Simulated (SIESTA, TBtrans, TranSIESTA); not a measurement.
# Green-function transport: 2 layers of 2H-WTe2 between Y(111) leads, the lead typed as fcc

Aim: how much does the transmission of 2 layers of 2H-WTe2 between Y(111) leads, the lead typed as fcc hang on the level of theory, and what does each level cost? The current runs along the third cell vector; the first and last atoms are layers of the leads.

Method: PBE, numerical atomic orbitals (DZP), PseudoDojo norm-conserving files converted to PSML; other levels are named step by step, in the first sound run; inputs show where later runs differ, in SIESTA 5.4.2, TranSIESTA 5.4.2 and TBtrans 5.4.2.

This is a report of a sequence of runs, with most program output left out.

## Step 1: The structure

The cell holds 19 atoms: 13 Y, 4 Te and 2 W. Cell: a = 3.578 Å, b = 3.578 Å, c = 50.197 Å, α = 90.0°, β = 90.0°, γ = 60.0°. Regions: left electrode layer, 3 atoms (3 Y); scattering region, 13 atoms (7 Y, 4 Te and 2 W); right electrode layer, 3 atoms (3 Y). The structure's axis is c.

As a file:

```cif
data_structure
_symmetry_space_group_name_H-M 'P 1'
_symmetry_Int_Tables_number 1
_cell_length_a 3.5780
_cell_length_b 3.5780
_cell_length_c 50.1967
_cell_angle_alpha 90.000
_cell_angle_beta 90.000
_cell_angle_gamma 60.000
_cell_volume 556.52
loop_
_atom_site_label
_atom_site_type_symbol
_atom_site_fract_x
_atom_site_fract_y
_atom_site_fract_z
_atom_site_occupancy
Y1 Y 0.00000 0.00000 0.02910 1
Y2 Y 0.33333 0.33333 0.08730 1
Y3 Y 0.66667 0.66667 0.14550 1
Y4 Y 0.00000 0.00000 0.20370 1
Y5 Y 0.33333 0.33333 0.26189 1
Y6 Y 0.66667 0.66667 0.32009 1
Te7 Te 0.00000 0.00000 0.36591 1
W8 W 0.33333 0.33333 0.40197 1
Te9 Te 0.00000 0.00000 0.43803 1
Te10 Te 0.33333 0.33333 0.50377 1
W11 W 0.00000 0.00000 0.53983 1
Te12 Te 0.33333 0.33333 0.57589 1
Y13 Y 0.66667 0.66667 0.62171 1
Y14 Y 0.00000 0.00000 0.67991 1
Y15 Y 0.33333 0.33333 0.73811 1
Y16 Y 0.66667 0.66667 0.79630 1
Y17 Y 0.00000 0.00000 0.85450 1
Y18 Y 0.33333 0.33333 0.91270 1
Y19 Y 0.66667 0.66667 0.97090 1
```

## Step 2: The electrode

First the electrode alone: a periodic run of one principal layer, saved for the self-energies. Its Fermi level is the reference for all that follows.

Input file ELEC.fdf:

```
SystemLabel ELEC
NumberOfAtoms 3
NumberOfSpecies 3
%block ChemicalSpeciesLabel
  1 39 Y
  2 52 Te
  3 74 W
%endblock ChemicalSpeciesLabel
LatticeConstant 1.0 Ang
%block LatticeVectors
  3.577960 0.000000 0.000000
  1.788980 3.098605 0.000000
  0.000000 0.000000 8.764177
%endblock LatticeVectors
AtomicCoordinatesFormat Ang
%block AtomicCoordinatesAndAtomicSpecies
  0.000000 0.000000 1.460696 1
  1.788980 1.032868 4.382089 1
  3.577960 2.065736 7.303481 1
%endblock AtomicCoordinatesAndAtomicSpecies
XC.Functional GGA
XC.Authors PBE
PAO.BasisSize DZP
PAO.EnergyShift 0.01 Ry
PAO.SplitNorm 0.15
Mesh.Cutoff 300 Ry
ElectronicTemperature 300 K
Spin non-polarized
MaxSCFIterations 200
SCF.MustConverge true
SCF.DM.Tolerance 0.0001
SCF.H.Tolerance 0.001 eV
SCF.Mixer.Method Pulay
SCF.Mixer.Weight 0.05
SCF.Mixer.History 10
WriteMullikenPop 1
%block kgrid.MonkhorstPack
  8 0 0 0.0
  0 8 0 0.0
  0 0 12 0.0
%endblock kgrid.MonkhorstPack
Diag.ParallelOverK true
TS.HS.Save true
TS.DE.Save true
```

Run with:

```
$ OMP_NUM_THREADS=1 mpirun -n 2 siesta ELEC.fdf > dzp.lead.out
```

The job ended after 16 s (2 MPI ranks of Arm Neoverse V1, shared host; peak memory 0.45 GiB).

Numbers from this step:

- free energy: -3328.6469 eV
- Fermi energy: -4.497 eV
- orbitals: 57
- largest coupling past the next principal layer: 0 eV

SIESTA lists orbital radii in bohr. The longest on the lead's atoms, 8.24 bohr, is 4.36 Å, so two such orbitals overlap up to 8.73 Å; the nearest atoms of layers two apart are 11.87 Å apart. The projectors of the pseudopotentials let the Hamiltonian reach a little farther than the overlap.

A principal layer may touch only the next one. The stored Hamiltonian has no element past the next layer.

## Step 3: Self-consistent junction, 0 V, case PBE, DZP

This step: PBE, numerical atomic orbitals (DZP), PseudoDojo norm-conserving files converted to PSML; open system by non-equilibrium Green functions (TranSIESTA 5.4.2).

Now the junction itself. A periodic cycle gives a start, then the density is found from Green functions with open boundaries, summed on a complex contour that starts below the deepest valence shell.

Input file DEV.fdf:

```
SystemLabel DEV
NumberOfAtoms 19
NumberOfSpecies 3
%block ChemicalSpeciesLabel
  1 39 Y
  2 52 Te
  3 74 W
%endblock ChemicalSpeciesLabel
LatticeConstant 1.0 Ang
%block LatticeVectors
  3.577960 0.000000 0.000000
  1.788980 3.098605 0.000000
  0.000000 0.000000 50.196708
%endblock LatticeVectors
AtomicCoordinatesFormat Ang
%block AtomicCoordinatesAndAtomicSpecies
  0.000000 0.000000 1.460696 1
  1.788980 1.032868 4.382089 1
  3.577960 2.065736 7.303481 1
  0.000000 0.000000 10.224873 1
  1.788980 1.032868 13.146266 1
  3.577960 2.065736 16.067658 1
  0.000000 0.000000 18.367658 2
  1.788980 1.032868 20.177658 3
  0.000000 0.000000 21.987658 2
  1.788980 1.032868 25.287658 2
  0.000000 0.000000 27.097658 3
  1.788980 1.032868 28.907658 2
  3.577960 2.065736 31.207658 1
  0.000000 0.000000 34.129050 1
  1.788980 1.032868 37.050443 1
  3.577960 2.065736 39.971835 1
  0.000000 0.000000 42.893227 1
  1.788980 1.032868 45.814620 1
  3.577960 2.065736 48.736012 1
%endblock AtomicCoordinatesAndAtomicSpecies
XC.Functional GGA
XC.Authors PBE
PAO.BasisSize DZP
PAO.EnergyShift 0.01 Ry
PAO.SplitNorm 0.15
Mesh.Cutoff 300 Ry
ElectronicTemperature 300 K
Spin non-polarized
MaxSCFIterations 200
SCF.MustConverge true
SCF.DM.Tolerance 0.002
SCF.H.Tolerance 0.03 eV
TS.SCF.DM.Tolerance 0.0001
TS.SCF.H.Tolerance 2.205e-04 Ry
SCF.Mixer.Method Pulay
SCF.Mixer.Weight 0.05
SCF.Mixer.History 10
WriteMullikenPop 1
%block kgrid.MonkhorstPack
  8 0 0 0.0
  0 8 0 0.0
  0 0 2 0.0
%endblock kgrid.MonkhorstPack
%block TS.Elecs
  Left
  Right
%endblock TS.Elecs
%block TS.Elec.Left
  HS ELEC.TSHS
  DM-init bulk
  chemical-potential Left
  semi-inf-direction -A3
  electrode-position 1
  bulk true
  Eta 0.0001 eV
  Out-of-core true
  tbt.Out-of-core false
%endblock TS.Elec.Left
%block TS.Elec.Right
  HS ELEC.TSHS
  DM-init bulk
  chemical-potential Right
  semi-inf-direction +A3
  electrode-position end -1
  bulk true
  Eta 0.0001 eV
  Out-of-core true
  tbt.Out-of-core false
%endblock TS.Elec.Right
%block TS.ChemPots
  Left
  Right
%endblock TS.ChemPots
%block TS.ChemPot.Left
  mu V/2
  contour.eq
    begin
      C-Left
      T-Left
    end
%endblock TS.ChemPot.Left
%block TS.Contour.C-Left
  part circle
  from -100.0 eV + V/2 to -10 kT + V/2
  points 40
  method g-legendre
%endblock TS.Contour.C-Left
%block TS.Contour.T-Left
  part tail
  from prev to inf
  points 10
  method g-fermi
%endblock TS.Contour.T-Left
%block TS.ChemPot.Right
  mu -V/2
  contour.eq
    begin
      C-Right
      T-Right
    end
%endblock TS.ChemPot.Right
%block TS.Contour.C-Right
  part circle
  from -100.0 eV - V/2 to -10 kT - V/2
  points 40
  method g-legendre
%endblock TS.Contour.C-Right
%block TS.Contour.T-Right
  part tail
  from prev to inf
  points 10
  method g-fermi
%endblock TS.Contour.T-Right
TS.Elecs.Neglect.Principal true
TS.Contours.Eq.Pole 2.5 eV
%block TS.Contours.nEq
  neq
%endblock TS.Contours.nEq
%block TS.Contour.nEq.neq
  part line
  from -|V|/2 - 5 kT to |V|/2 + 5 kT
  delta 0.02 eV
  method mid-rule
%endblock TS.Contour.nEq.neq
Diag.ParallelOverK true
SaveElectrostaticPotential true
DM.UseSaveDM true
SolutionMethod transiesta
TS.Voltage 0 eV
TS.SCF.dQ.Converge false
TS.Contours.nEq.Eta 0.005 eV
```

Run with:

```
$ OMP_NUM_THREADS=1 mpirun -n 2 siesta DEV.fdf > dzp.scf0.out
```

Run time: 10 min. Hardware: 2 MPI ranks; peak memory 0.87 GiB.

This step gave:

```yaml
orbitals: 357
excess_charge_of_the_open_region: -4.51e-4 e
```

The open region is not held to a fixed charge; it ends 4.5e-4 electron under neutrality, which is small. The largest force on an atom between the electrode layers and over 3 Å from them is 1.6 eV/Å, so this geometry lies well off its minimum at this level.

## Step 4: Transmission at zero bias, case PBE, DZP

This step: PBE, numerical atomic orbitals (DZP), PseudoDojo norm-conserving files converted to PSML; open system by non-equilibrium Green functions (TBtrans 5.4.2).

T(E) comes from the Green function of the saved Hamiltonian with both leads attached, energy by energy.

Input file TBT.fdf:

```
TS.Voltage 0 eV
%block TBT.k
  14 0 0 0.0
  0 14 0 0.0
  0 0 1 0.0
%endblock TBT.k
%block TBT.Contour.line
  from -1.02 eV to 1.02 eV
  delta 0.04 eV
  method mid-rule
%endblock TBT.Contour.line
TBT.T.Bulk true
TBT.DOS.Gf true
TBT.T.Eig 0
TBT.Elecs.Eta 0.0001 eV
%include DEV.fdf
```

Run with:

```
$ OMP_NUM_THREADS=1 mpirun -n 2 tbtrans TBT.fdf > dzp.tbt0.out
```

It took 61 s on 2 MPI ranks; peak memory 0.17 GiB.

Numbers from this step:

| Property | Result |
| --- | --- |
| transmission at the Fermi level | 0.2705 |
| open channels of the lead | 1.055 |
| conductance | 0.2604 G₀ |
| conductance per area | 1.82e14 S/m² |

One spin. Transmission against energy, zero at the Fermi level:

energy (eV), transmission and a bar:
```
   -1.000      0.009 
   -0.960      0.011 
   -0.880      0.019 #
   -0.840      0.022 #
   -0.800      0.031 ##
   -0.720      0.011 
   -0.680      0.006 
   -0.640      0.004 
   -0.560      0.001 
   -0.520      0.001 
   -0.440      0.004 
   -0.400      0.010 
   -0.360      0.020 #
   -0.280      0.037 ##
   -0.240      0.037 ##
   -0.200      0.043 ##
   -0.120      0.162 ########
   -0.080      0.222 ###########
   -0.040      0.270 ##############
    0.000      0.270 ##############
    0.040      0.249 #############
    0.080      0.295 ###############
    0.120      0.280 ##############
    0.200      0.276 ##############
    0.240      0.163 ########
    0.280      0.139 #######
    0.360      0.272 ##############
    0.400      0.213 ###########
    0.440      0.280 ##############
    0.520      0.241 ############
    0.560      0.290 ###############
    0.640      0.318 ################
    0.680      0.376 ###################
    0.720      0.472 ########################
    0.800      0.588 ##############################
    0.840      0.491 #########################
    0.880      0.429 ######################
    0.960      0.438 ######################
    1.000      0.404 #####################
```

At the mean Fermi level; k in fractions of b1, b2. Transmission by k, the first 40 of 100 rows:

| k1 | k2 | weight | t |
| --- | --- | --- | --- |
| -0.4286 | -1.43e-17 | 0.0102 | 3.48e-4 |
| -0.3571 | 3.73e-18 | 0.0102 | 0.07784 |
| -0.2857 | -4.08e-18 | 0.0102 | 0.2394 |
| -0.2143 | -7.16e-18 | 0.0102 | 0.06916 |
| -0.1429 | -2.04e-18 | 0.0102 | 2.15e-13 |
| -0.07143 | -1.02e-18 | 0.0102 | 3.36e-16 |
| 0 | 0 | 0.005102 | 3.14e-17 |
| 0.5 | 1.60e-17 | 0.005102 | 8.14e-4 |
| -0.4286 | 0.07143 | 0.0102 | 2.89e-5 |
| -0.3571 | 0.07143 | 0.0102 | 0.05822 |
| -0.2857 | 0.07143 | 0.0102 | 0.5305 |
| -0.2143 | 0.07143 | 0.0102 | 0.03066 |
| -0.1429 | 0.07143 | 0.0102 | 0.1318 |
| -0.07143 | 0.07143 | 0.0102 | 1.22e-14 |
| 0 | 0.07143 | 0.0102 | 3.36e-16 |
| 0.07143 | 0.07143 | 0.0102 | 3.36e-16 |
| 0.1429 | 0.07143 | 0.0102 | 1.22e-14 |
| 0.2143 | 0.07143 | 0.0102 | 0.1317 |
| 0.2857 | 0.07143 | 0.0102 | 0.03083 |
| 0.3571 | 0.07143 | 0.0102 | 0.5304 |
| 0.4286 | 0.07143 | 0.0102 | 0.05832 |
| 0.5 | 0.07143 | 0.0102 | 2.89e-5 |
| -0.4286 | 0.1429 | 0.0102 | 0.001755 |
| -0.3571 | 0.1429 | 0.0102 | 0.15 |
| -0.2857 | 0.1429 | 0.0102 | 0.9952 |
| -0.2143 | 0.1429 | 0.0102 | 0.07965 |
| -0.1429 | 0.1429 | 0.0102 | 0.8679 |
| -0.07143 | 0.1429 | 0.0102 | 0.1318 |
| 0 | 0.1429 | 0.0102 | 2.15e-13 |
| 0.07143 | 0.1429 | 0.0102 | 1.22e-14 |
| 0.1429 | 0.1429 | 0.0102 | 2.15e-13 |
| 0.2143 | 0.1429 | 0.0102 | 0.1318 |
| 0.2857 | 0.1429 | 0.0102 | 0.8683 |
| 0.3571 | 0.1429 | 0.0102 | 0.07965 |
| 0.4286 | 0.1429 | 0.0102 | 0.995 |
| 0.5 | 0.1429 | 0.0102 | 0.1502 |
| -0.4286 | 0.2143 | 0.0102 | 0.06094 |
| -0.3571 | 0.2143 | 0.0102 | 0.06094 |
| -0.2857 | 0.2143 | 0.0102 | 0.9656 |
| -0.2143 | 0.2143 | 0.0102 | 0.9869 |

Mulliken DOS an atom, one spin over height of the atomic layer and energy from the Fermi level.

Ten even steps from '_' (0.00 states/eV) to '@' (1.54 states/eV), each cell a mean:
```
==++--..--....--..--++++++
==++==..==....==..==++==++
++++--..++....++..--++++++
++==--..**....**..--==++**
====++--**....**--++======
======..==....==..====++++
++++==::@@....@@::==++**++
++++++::##____##::++++**++
++++++::##____##::++++**++
====**::@@....@@::**==++==
====**::##....##::**==++==
--==**..++____++..**======
--==++__::____::__++======
==--==____________==--====
++++==____________==++++++
====--____________--======
::--..____________..----::
----::____________::--==--
====--____________--====--
==++##__..____..__##++++==
::--::____________::--::::
::--::____________::----::
```
Columns: height of the atomic layer (Å) from 10.2 to 40.0 (not evenly spaced); rows upwards: energy from the Fermi level (eV) from -1 to 1.

One spin. Table of open channels of the lead by energy, zero at the Fermi level:

| energy (eV) | open channels of the lead |
| --- | --- |
| -1.000 | 0.856 |
| -0.920 | 0.673 |
| -0.800 | 0.749 |
| -0.720 | 0.718 |
| -0.600 | 0.688 |
| -0.520 | 0.413 |
| -0.440 | 0.748 |
| -0.320 | 1.02 |
| -0.240 | 1.09 |
| -0.160 | 0.994 |
| -0.040 | 0.994 |
| 0.000 | 1.05 |
| 0.040 | 1.12 |
| 0.160 | 0.780 |
| 0.240 | 0.994 |
| 0.320 | 0.993 |
| 0.440 | 1.27 |
| 0.520 | 1.13 |
| 0.600 | 1.13 |
| 0.720 | 1.32 |
| 0.800 | 1.23 |
| 0.920 | 1.32 |
| 1.000 | 1.23 |

One spin; device region. Table of density of states, device by energy, zero at the Fermi level; read off at these points:

| energy (eV) | density of states, device (states/eV) |
| --- | --- |
| -1.000 | 3.97 |
| -0.920 | 3.02 |
| -0.880 | 3.37 |
| -0.800 | 4.36 |
| -0.760 | 11.4 |
| -0.720 | 4.95 |
| -0.640 | 4.29 |
| -0.600 | 3.98 |
| -0.520 | 2.58 |
| -0.440 | 5.19 |
| -0.360 | 4.37 |
| -0.320 | 7.47 |
| -0.240 | 5.18 |
| -0.160 | 5.82 |
| -0.120 | 6.20 |
| -0.040 | 7.44 |
| 0.000 | 10.00 |
| 0.040 | 9.01 |
| 0.120 | 8.25 |
| 0.160 | 12.0 |
| 0.240 | 8.84 |
| 0.320 | 10.0 |
| 0.360 | 9.05 |
| 0.440 | 13.0 |
| 0.520 | 6.69 |
| 0.600 | 10.6 |
| 0.640 | 7.67 |
| 0.720 | 8.71 |
| 0.800 | 8.26 |
| 0.880 | 8.20 |
| 0.920 | 6.58 |
| 1.000 | 7.03 |

The conductance is 0.260 G0. By hand: With G0 = 2e²/h = 77.48 µS, G = 0.260 × 77.48 µS = 20.2 µS, a resistance of 49.6 kΩ a cell. Per area that is a resistance of 0.00550 Ω µm², or 4.13 fΩ m² once the contact resistance of the lead's 1.046 channels (thermal mean) is taken off.

## Step 5: The junction at zero bias, case periodic cell

This step: PBE, numerical atomic orbitals (DZP), PseudoDojo norm-conserving files converted to PSML; periodic run of the junction (SIESTA 5.4.2).

Changed here: periodic cell. A periodic run needs no contour and no self-energies in its cycle; at zero bias it agrees with the open one where the leads screen well.

Changes to DEV.fdf since step 3:

```diff
@@ -46,6 +46,4 @@
 SCF.MustConverge true
-SCF.DM.Tolerance 0.002
-SCF.H.Tolerance 0.03 eV
-TS.SCF.DM.Tolerance 0.0001
-TS.SCF.H.Tolerance 2.205e-04 Ry
+SCF.DM.Tolerance 0.0001
+SCF.H.Tolerance 0.001 eV
 SCF.Mixer.Method Pulay
@@ -143,5 +141,3 @@
 DM.UseSaveDM true
-SolutionMethod transiesta
-TS.Voltage 0 eV
-TS.SCF.dQ.Converge false
-TS.Contours.nEq.Eta 0.005 eV
+SolutionMethod diagon
+TS.HS.Save true
```

Run with:

```
$ OMP_NUM_THREADS=1 mpirun -n 2 siesta DEV.fdf > periodic.scf0.out
```

The job ended after 7.4 min (2 MPI ranks; peak memory 0.87 GiB).

Counted from each run's Fermi level, the end layer's on-site energies lie 0.0019 eV from those of the bulk electrode, a small step on average. The largest force on an atom between the electrode layers is 1.6 eV/Å, so this geometry lies well off its minimum at this level.

## Step 6: T(E) at 0 V, case periodic cell

This step: PBE, numerical atomic orbitals (DZP), PseudoDojo norm-conserving files converted to PSML; Hamiltonian of the periodic cell between leads' self-energies (TBtrans 5.4.2).

Changes to TBT.fdf since step 4:

```diff
@@ -1,2 +1,3 @@
 TS.Voltage 0 eV
+TBT.HS DEV.TSHS
 %block TBT.k
```

Run with:

```
$ OMP_NUM_THREADS=1 mpirun -n 2 tbtrans TBT.fdf > periodic.tbt0.out
```

The job ended after 61 s (2 MPI ranks; peak memory 0.2 GiB).

One spin. Transmission against energy, zero at the Fermi level:

| energy (eV) | transmission |
| --- | --- |
| -1.000 | 0.00915 |
| -0.920 | 0.0135 |
| -0.800 | 0.0316 |
| -0.720 | 0.0107 |
| -0.600 | 0.00437 |
| -0.520 | 0.00133 |
| -0.440 | 0.00387 |
| -0.320 | 0.0382 |
| -0.240 | 0.0372 |
| -0.160 | 0.0785 |
| -0.040 | 0.271 |
| 0.000 | 0.270 |
| 0.040 | 0.249 |
| 0.080 | 0.295 |
| 0.160 | 0.221 |
| 0.200 | 0.277 |
| 0.240 | 0.163 |
| 0.320 | 0.222 |
| 0.360 | 0.272 |
| 0.440 | 0.280 |
| 0.520 | 0.241 |
| 0.600 | 0.293 |
| 0.720 | 0.473 |
| 0.800 | 0.589 |
| 0.920 | 0.414 |
| 1.000 | 0.404 |

The conductance is 0.261 G0, within 0.5 % of that of the case PBE, DZP. Per area that is a resistance of 0.00549 Ω µm², or 4.12 fΩ m² once the contact resistance of the lead's 1.046 channels (thermal mean) is taken off.

## Step 7: Self-consistent junction, 0 V, case basis SZ

This step: PBE, numerical atomic orbitals (SZ), PseudoDojo norm-conserving files converted to PSML; open system by non-equilibrium Green functions (TranSIESTA 5.4.2).

Changed here: basis SZ. A smaller basis is cheaper as a rule and a larger one more complete; the conductance shows what that is worth. The electrode was run again at this level first.

Changes to DEV.fdf since step 5:

```diff
@@ -38,3 +38,3 @@
 XC.Authors PBE
-PAO.BasisSize DZP
+PAO.BasisSize SZ
 PAO.EnergyShift 0.01 Ry
@@ -46,4 +46,6 @@
 SCF.MustConverge true
-SCF.DM.Tolerance 0.0001
-SCF.H.Tolerance 0.001 eV
+SCF.DM.Tolerance 0.002
+SCF.H.Tolerance 0.03 eV
+TS.SCF.DM.Tolerance 0.0001
+TS.SCF.H.Tolerance 2.205e-04 Ry
 SCF.Mixer.Method Pulay
@@ -141,3 +143,5 @@
 DM.UseSaveDM true
-SolutionMethod diagon
-TS.HS.Save true
+SolutionMethod transiesta
+TS.Voltage 0 eV
+TS.SCF.dQ.Converge false
+TS.Contours.nEq.Eta 0.005 eV
```

Run with:

```
$ OMP_NUM_THREADS=1 mpirun -n 2 siesta DEV.fdf > sz.scf0.out
```

The job ended after 1.8 min (2 MPI ranks; peak memory 0.6 GiB).

The open region is not held to a fixed charge; it ends 9.6e-4 electron over neutrality, which is small. The largest force on an atom between the electrode layers and over 3 Å from them is 2.3 eV/Å, so this geometry lies well off its minimum at this level.

## Step 8: T(E) at 0 V, case basis SZ

This step: PBE, numerical atomic orbitals (SZ), PseudoDojo norm-conserving files converted to PSML; open system by non-equilibrium Green functions (TBtrans 5.4.2).

Changes to TBT.fdf since step 6:

```diff
@@ -1,3 +1,2 @@
 TS.Voltage 0 eV
-TBT.HS DEV.TSHS
 %block TBT.k
```

Run with:

```
$ OMP_NUM_THREADS=1 mpirun -n 2 tbtrans TBT.fdf > sz.tbt0.out
```

Run time: 13 s. Hardware: 2 MPI ranks; peak memory 0.2 GiB.

One spin. Table of transmission by energy, zero at the Fermi level:

| energy (eV) | transmission |
| --- | --- |
| -1.000 | 0.00363 |
| -0.960 | 0.00449 |
| -0.880 | 0.00396 |
| -0.840 | 0.00131 |
| -0.800 | 0.00122 |
| -0.720 | 0.00110 |
| -0.680 | 0.00105 |
| -0.640 | 1.0e-3 |
| -0.560 | 9.7e-4 |
| -0.520 | 8.3e-4 |
| -0.440 | 0.00110 |
| -0.400 | 0.00673 |
| -0.360 | 0.00998 |
| -0.280 | 0.0133 |
| -0.240 | 0.0165 |
| -0.200 | 0.0396 |
| -0.120 | 0.0842 |
| -0.080 | 0.0593 |
| -0.040 | 0.130 |
| 0.000 | 0.240 |
| 0.040 | 0.282 |
| 0.080 | 0.304 |
| 0.120 | 0.287 |
| 0.200 | 0.110 |
| 0.240 | 0.0910 |
| 0.280 | 0.0798 |
| 0.360 | 0.127 |
| 0.400 | 0.163 |
| 0.440 | 0.170 |
| 0.520 | 0.183 |
| 0.560 | 0.199 |
| 0.640 | 0.257 |
| 0.680 | 0.250 |
| 0.720 | 0.221 |
| 0.800 | 0.262 |
| 0.840 | 0.312 |
| 0.880 | 0.350 |
| 0.960 | 0.388 |
| 1.000 | 0.345 |

The conductance is 0.210 G0, 19 % under that of the case PBE, DZP. That is a thermal mean; T at the Fermi level itself gives 0.240 G0. Per area that is a resistance of 0.00681 Ω µm², or 5.56 fΩ m² once the contact resistance of the lead's 1.145 channels (thermal mean) is taken off.

## Step 9: The junction at zero bias, case basis DZ

This step: PBE, numerical atomic orbitals (DZ), PseudoDojo norm-conserving files converted to PSML; open system by non-equilibrium Green functions (TranSIESTA 5.4.2).

Changed here: basis DZ. A smaller basis is cheaper as a rule and a larger one more complete; the conductance shows what that is worth. The electrode was run again at this level first.

Changes to DEV.fdf since step 7:

```diff
@@ -38,3 +38,3 @@
 XC.Authors PBE
-PAO.BasisSize SZ
+PAO.BasisSize DZ
 PAO.EnergyShift 0.01 Ry
```

Run with:

```
$ OMP_NUM_THREADS=1 mpirun -n 2 siesta DEV.fdf > dz.scf0.out
```

Run time: 5.6 min. Hardware: 2 MPI ranks; peak memory 0.71 GiB.

The open region is not held to a fixed charge; it ends 0.0011 electron over neutrality, which is small. The largest force on an atom between the electrode layers and over 3 Å from them is 1.9 eV/Å, so this geometry lies well off its minimum at this level.

(Continued in part 2 of 2.)

[Logs are printed without paths, hosts, clocks, repeated set-up lines and the standing remarks that a program may print on its own settings, such as how far it seeks lower states.]

[Hosts, paths, dates, database ids (printed as entryN), source tags and the programs' standing remarks are cut or masked in the printed files.]
